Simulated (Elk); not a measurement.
**Magnetic state of VN2 from several starts**

Wanted: the moments of VN2 and the energy of each order that was tried.

Program: Elk 11.2.3 (patched build). Level of theory: PBE with U = 3.20 eV on V d; all-electron APW+lo, Dirac cores, scalar-relativistic bands. Results are calculated unless marked as measured.

### Step 1. The starting structure

It takes space group I4/mcm (No. 140, tetragonal). The conventional cell has a = 4.301 Å, b = 4.301 Å, c = 4.983 Å, α = 90.00°, β = 90.00°, γ = 90.00°. V has 8 N at 2.13 Å nearest. Nearest to N lie 1 N at 1.40 Å and 4 V at 2.13 Å. Farther neighbours and most contacts between anions are not listed.

The settings of this session are not all sound (see the inputs), so it shows what such settings give, not the properties of the crystal.

### Step 2. Start 1: ferro ++

The parallel start comes first: it fits the smallest cell, keeps the most symmetry and shows whether parallel moments form. A Hubbard U of customary size acts on the open shell; it was not fitted to this crystal.

The last three numbers of an atom's line are a seed field in its sphere. It points against the wanted moment and shrinks by the factor reducebf each loop.

Contents of elk.in:

```
tasks
  0

xctype
  20

rgkmax
  7.0

nempty
  8

swidth
  0.02

reducebf
  0.6

epsengy
  1e-05

maxscl
  100

lmaxi
  2

spincore
  .true.

spinpol
  .true.

sppath
  './'

avec
  -4.06432846254 4.06432846254 4.70796918059
  4.06432846254 -4.06432846254 4.70796918059
  4.06432846254 4.06432846254 -4.70796918059

atoms
  2
  'V.in'
  2
  0.2500000000 0.2500000000 0.0000000000   0.000000 0.000000 -0.150000
  0.7500000000 0.7500000000 0.0000000000   0.000000 0.000000 -0.150000
  'N.in'
  4
  0.1151000000 0.6151000000 0.7302000000   0.000000 0.000000 0.000000
  0.6151000000 0.8849000000 0.5000000000   0.000000 0.000000 0.000000
  0.8849000000 0.3849000000 0.2698000000   0.000000 0.000000 0.000000
  0.3849000000 0.1151000000 0.5000000000   0.000000 0.000000 0.000000

ngridk
  6 6 6

dft+u
  1 1
  1 2 0.117598 0.000000
```

Started as:

```
$ OMP_NUM_THREADS=4 elk
```

Numbers of over 12 decimals in the logs are rounded to 6 here.

What it wrote:

```text
Warning(init1): few empty states an atom for a second variation :    8.000000000
 they are its basis, with spin, DFT+U, afieldc (12 by default), in Hartree-Fock and RDMFT; 30 and more for pressures
Warning(linengy): could not find 1 linearisation energies in s.c. loop 1
Warning(linengy): could not find 1 linearisation energies in s.c. loop 2
Warning(linengy): could not find 1 linearisation energies in s.c. loop 3
Warning(linengy): could not find 1 linearisation energies in s.c. loop 4
Warning(linengy): could not find 1 linearisation energies in s.c. loop 5
Warning(linengy): could not find 1 linearisation energies in s.c. loop 6
Warning(linengy): could not find 1 linearisation energies in s.c. loop 7
Warning(linengy): could not find 1 linearisation energies in s.c. loop 8
Warning(linengy): could not find 1 linearisation energies in s.c. loop 9
Warning(linengy): could not find 1 linearisation energies in s.c. loop 10
Warning(linengy): could not find 1 linearisation energies in s.c. loop 11
Warning(linengy): could not find 1 linearisation energies in s.c. loop 12
Warning(linengy): could not find 1 linearisation energies in s.c. loop 13
Warning(linengy): could not find 1 linearisation energies in s.c. loop 14
Warning(linengy): could not find 1 linearisation energies in s.c. loop 15
Warning(linengy): could not find 1 linearisation energies in s.c. loop 16
Warning(linengy): could not find 1 linearisation energies in s.c. loop 17
Warning(linengy): could not find 1 linearisation energies in s.c. loop 18
Warning(linengy): could not find 1 linearisation energies in s.c. loop 19
Warning(linengy): could not find 1 linearisation energies in s.c. loop 20
Warning(linengy): could not find 1 linearisation energies in s.c. loop 21
Warning(linengy): could not find 1 linearisation energies in s.c. loop 22
Warning(linengy): could not find 1 linearisation energies in s.c. loop 23
Warning(linengy): could not find 1 linearisation energies in s.c. loop 24
Warning(linengy): could not find 1 linearisation energies in s.c. loop 25
Warning(linengy): could not find 1 linearisation energies in s.c. loop 26
Warning(linengy): could not find 1 linearisation energies in s.c. loop 27
Warning(linengy): could not find 1 linearisation energies in s.c. loop 28
Warning(linengy): could not find 1 linearisation energies in s.c. loop 29
Warning(linengy): could not find 1 linearisation energies in s.c. loop 30
Warning(linengy): could not find 1 linearisation energies in s.c. loop 31
Warning(linengy): could not find 1 linearisation energies in s.c. loop 32
Warning(linengy): could not find 1 linearisation energies in s.c. loop 33
Warning(linengy): could not find 1 linearisation energies in s.c. loop 34
Warning(linengy): could not find 1 linearisation energies in s.c. loop 35
Warning(linengy): could not find 1 linearisation energies in s.c. loop 36
Warning(linengy): could not find 1 linearisation energies in s.c. loop 37
Warning(linengy): could not find 1 linearisation energies in s.c. loop 38
Warning(linengy): could not find 1 linearisation energies in s.c. loop 39
Warning(linengy): could not find 1 linearisation energies in s.c. loop 40
Warning(linengy): could not find 1 linearisation energies in s.c. loop 41
Warning(linengy): could not find 1 linearisation energies in s.c. loop 42
Warning(linengy): could not find 1 linearisation energies in s.c. loop 43
Warning(linengy): could not find 1 linearisation energies in s.c. loop 44
Warning(linengy): could not find 1 linearisation energies in s.c. loop 45
Warning(linengy): could not find 1 linearisation energies in s.c. loop 46
Warning(linengy): could not find 1 linearisation energies in s.c. loop 47
Warning(linengy): could not find 1 linearisation energies in s.c. loop 48
Warning(linengy): could not find 1 linearisation energies in s.c. loop 49
Warning(linengy): could not find 1 linearisation energies in s.c. loop 50
Warning(linengy): could not find 1 linearisation energies in s.c. loop 51
Warning(linengy): could not find 1 linearisation energies in s.c. loop 52
Warning(linengy): could not find 1 linearisation energies in s.c. loop 53
Warning(linengy): could not find 1 linearisation energies in s.c. loop 54
Warning(linengy): could not find 1 linearisation energies in s.c. loop 55
Warning(linengy): could not find 1 linearisation energies in s.c. loop 56
Warning(linengy): could not find 1 linearisation energies in s.c. loop 57
Warning(linengy): could not find 1 linearisation energies in s.c. loop 58
Warning(linengy): could not find 1 linearisation energies in s.c. loop 59
Warning(linengy): could not find 1 linearisation energies in s.c. loop 60
Warning(linengy): could not find 1 linearisation energies in s.c. loop 61
Warning(linengy): could not find 1 linearisation energies in s.c. loop 62
Warning(linengy): could not find 1 linearisation energies in s.c. loop 63
Warning(linengy): could not find 1 linearisation energies in s.c. loop 64
Warning(linengy): could not find 1 linearisation energies in s.c. loop 65
Warning(linengy): could not find 1 linearisation energies in s.c. loop 66
Warning(linengy): could not find 1 linearisation energies in s.c. loop 67
Warning(linengy): could not find 1 linearisation energies in s.c. loop 68
Warning(linengy): could not find 1 linearisation energies in s.c. loop 69
Warning(gndstate): too few loops for a start from a stronger field : 100
 a state with a moment may lie lower: a larger maxscl lets the run look

--- INFO.OUT ---
┌─────────────────────────┐
│ Elk code version 11.2.3 │
└─────────────────────────┘

All units are atomic (Hartree, Bohr, etc.)

┌─────────────────────────────────────────────────┐
│ Ground-state run starting from atomic densities │
└─────────────────────────────────────────────────┘

Lattice vectors :
  -4.064328463       4.064328463       4.707969181
   4.064328463      -4.064328463       4.707969181
   4.064328463       4.064328463      -4.707969181

Reciprocal lattice vectors :
  0.3558724424E-16  0.7729672153      0.6672925274
  0.7729672153      0.3558724424E-16  0.6672925274
  0.7729672153      0.7729672153     -0.1141414892E-16

Unit cell volume      :    311.0793621
Brillouin zone volume :   0.7973856310

Muffin-tin inner radius fraction :   0.1000000000E-01

Nuclei treated as point charges

Species : 1 (V)
 parameters loaded from : V.in
 name : vanadium
 nuclear charge    :   -23.00000000
 electronic charge :    23.00000000
 atomic mass :    92860.67382
 muffin-tin radius :    2.328984590
 number of radial points in muffin-tin :    993
 inner part over the whole radius :   0.9853342131E-02
 number on inner part of muffin-tin    :    698
 approximate nuclear radius :   0.6897515165E-04
[...]
electron-nuclear            :     -4236.9577877248
 Hartree                     :      524.55299213681
 Madelung                    :     -2530.0984507371
 xc potential                :     -144.36142418604
 xc effective B-field        :    -0.21016650593870E-01
 external B-field            :      0.000000
 exchange                    :     -115.06101481234
 correlation                 :     -3.050819
 DFT+U                       :     0.59068357124207E-01
 electron entropic           :    -0.58525578739372E-01
 total energy                :     -2118.4905362603
 (external B-field energy excluded from total)

Density of states at Fermi energy :    41.64698057
 (states/Hartree/unit cell)

Estimated indirect band gap :   0.2578196032E-02
 from k-point 29 to k-point 5
Estimated direct band gap   :   0.1723960286E-01
 at k-point 30

Charges :
 core                        :    28.00000000
 valence                     :    46.00000000
 interstitial                :    11.32624591
 muffin-tins (core leakage)
  species : 1 (V)
   atom 1                    :    20.68080237     ( -0.2203166716E-06)
   atom 2                    :    20.68080237     ( -0.2203166716E-06)
  species : 2 (N)
   atom 1                    :    5.328037337     (  0.3475430399E-04)
   atom 2                    :    5.328037337     (  0.3475430399E-04)
   atom 3                    :    5.328037337     (  0.3475430399E-04)
   atom 4                    :    5.328037337     (  0.3475430399E-04)
 total in muffin-tins        :    62.67375409
 total calculated charge     :    73.99865963
 total charge                :    74.00000000
 error                       :   0.1340366714E-02

Moments :
 interstitial                :   0.3796052571E-01
 muffin-tins
  species : 1 (V)
   atom 1                    :   0.6690643535
   atom 2                    :   0.6690643535
  species : 2 (N)
   atom 1                    :  -0.4596011587E-01
   atom 2                    :  -0.4596011587E-01
   atom 3                    :  -0.4596011587E-01
   atom 4                    :  -0.4596011587E-01
 total in muffin-tins        :    1.154288243
 total moment                :    1.192248769

RMS change in Kohn-Sham potential (target) :    3.825440296     (  0.1000000000E-05)
Absolute change in total energy (target)   :    1.128955127     (  0.1000000000E-04)

[... loops 3 to 68 left out ...]

┌──────────────────┐
│ Loop number : 69 │
└──────────────────┘

Energies :
 Fermi                       :     0.467478
 sum of occupied eigenvalues :     -1207.7925857261
 electron kinetic            :      2137.2942168960
 core electron kinetic       :      1928.0602427422
 Coulomb                     :     -4136.4515461335
 Coulomb potential           :     -3191.8269436385
 nuclear-nuclear             :     -417.97212070251
 electron-nuclear            :     -4258.0875458352
 Hartree                     :      539.60812040425
 Madelung                    :     -2540.5380743142
 xc potential                :     -153.25985898108
 xc effective B-field        :    -0.34792311935118E-08
 external B-field            :      0.000000
 exchange                    :     -115.32322936128
 correlation                 :     -3.085096
 DFT+U                       :     0.107167
 electron entropic           :    -0.81545930139336E-01
 total energy                :     -2117.5400335142
 (external B-field energy excluded from total)

Density of states at Fermi energy :    56.36536780
 (states/Hartree/unit cell)

Estimated indirect band gap :   0.1951352901E-02
 from k-point 10 to k-point 6
Estimated direct band gap   :   0.2358644245E-01
 at k-point 28

Charges :
 core                        :    28.00000000
 valence                     :    46.00000000
 interstitial                :    10.92580371
 muffin-tins (core leakage)
  species : 1 (V)
   atom 1                    :    21.66305440     ( -0.2203283955E-06)
   atom 2                    :    21.66305440     ( -0.2203283955E-06)
  species : 2 (N)
   atom 1                    :    4.937021872     (  0.3499635256E-04)
   atom 2                    :    4.937021872     (  0.3499635256E-04)
   atom 3                    :    4.937021872     (  0.3499635256E-04)
   atom 4                    :    4.937021872     (  0.3499635256E-04)
 total in muffin-tins        :    63.07419629
 total calculated charge     :    73.99904011
 total charge                :    74.00000000
 error                       :   0.9598870619E-03

Moments :
 interstitial                :   0.7856741177E-05
 muffin-tins
  species : 1 (V)
   atom 1                    :  -0.2711011887E-03
   atom 2                    :  -0.2711011887E-03
  species : 2 (N)
   atom 1                    :   0.1867607392E-04
   atom 2                    :   0.1867607392E-04
   atom 3                    :   0.1867607392E-04
   atom 4                    :   0.1867607392E-04
 total in muffin-tins        :  -0.4674980817E-03
 total moment                :  -0.4596413406E-03

RMS change in Kohn-Sham potential (target) :   0.6591821479E-06 (  0.1000000000E-05)
Absolute change in total energy (target)   :   0.1839273864E-05 (  0.1000000000E-04)

Warning : too few loops for a start from a stronger field : 100

Convergence targets achieved

┌──────────────────┐
│ Loop number : 70 │
└──────────────────┘

Energies :
 Fermi                       :     0.467478
 sum of occupied eigenvalues :     -1207.7925844415
 electron kinetic            :      2137.2942148574
 core electron kinetic       :      1928.0602437794
 Coulomb                     :     -4136.4515430929
 Coulomb potential           :     -3191.8269479297
 nuclear-nuclear             :     -417.97212070251
 electron-nuclear            :     -4258.0875353320
 Hartree                     :      539.60811294157
 Madelung                    :     -2540.5380691281
 xc potential                :     -153.25985136737
 xc effective B-field        :    -0.18235967677285E-08
 external B-field            :      0.000000
 exchange                    :     -115.32322915261
 correlation                 :     -3.085096
 DFT+U                       :     0.107167
 electron entropic           :    -0.81545919294429E-01
 total energy                :     -2117.5400323092
 (external B-field energy excluded from total)

Density of states at Fermi energy :    56.36535928
 (states/Hartree/unit cell)

Estimated indirect band gap :   0.1956615106E-02
 from k-point 10 to k-point 6
Estimated direct band gap   :   0.2359038616E-01
 at k-point 28

Charges :
 core                        :    28.00000000
 valence                     :    46.00000000
 interstitial                :    10.92580393
 muffin-tins (core leakage)
  species : 1 (V)
   atom 1                    :    21.66305398     ( -0.2203291345E-06)
   atom 2                    :    21.66305398     ( -0.2203291345E-06)
  species : 2 (N)
   atom 1                    :    4.937022028     (  0.3499635248E-04)
   atom 2                    :    4.937022028     (  0.3499635248E-04)
   atom 3                    :    4.937022028     (  0.3499635248E-04)
   atom 4                    :    4.937022028     (  0.3499635248E-04)
 total in muffin-tins        :    63.07419607
 total calculated charge     :    73.99904011
 total charge                :    74.00000000
 error                       :   0.9598871494E-03

Moments :
 interstitial                :   0.5191339111E-05
 muffin-tins
  species : 1 (V)
   atom 1                    :  -0.1957395033E-03
   atom 2                    :  -0.1957395033E-03
  species : 2 (N)
   atom 1                    :   0.1308511448E-04
   atom 2                    :   0.1308511448E-04
   atom 3                    :   0.1308511448E-04
   atom 4                    :   0.1308511448E-04
 total in muffin-tins        :  -0.3391385487E-03
 total moment                :  -0.3339472096E-03

┌──────────────────────────────┐
│ Self-consistent loop stopped │
└──────────────────────────────┘

Warning : a run that a magnetic field began ends without a moment :   0.3339472096E-03
 a state with one may lie lower: start from a stronger field (bfieldc or bfcmt of 10)

Warning : forces or DFT+U at lmaxo under 8 : 6

Wrote STATE.OUT
```

It took 10 min on 4 threads of Arm Neoverse V2, shared host; peak memory 0.45 GiB.

Spin moment in the muffin-tin sphere by atom:

```csv
atom,spin moment in the muffin-tin sphere (μB)
V1,-0.0002
V2,-0.0002
N3,0.0000
N4,0.0000
N5,0.0000
N6,0.0000
```

Numbers from this step:

| Quantity | Value |
| --- | --- |
| final state | non-magnetic |

No moment is left under the U: the shell may be closed, low-spin or itinerant here, or a magnetic state was missed.

After 70 cycles the seed has died away: no moment is left.

(Continued in part 2 of 3.)

[Logs and program files are shortened in this print: banners, set-up blocks, solver, clock and traceback lines can be left out without a mark of their own.]

[Logs are printed without paths, hosts, clocks, repeated set-up lines and the standing remarks that a program may print on its own settings, such as how far it seeks lower states.]

[Hosts, paths, dates, database ids (printed as entryN), source tags and the programs' standing remarks are cut or masked in the printed files.]

[Where a cell is said to come from a database of computed structures, the database is the Materials Project.]
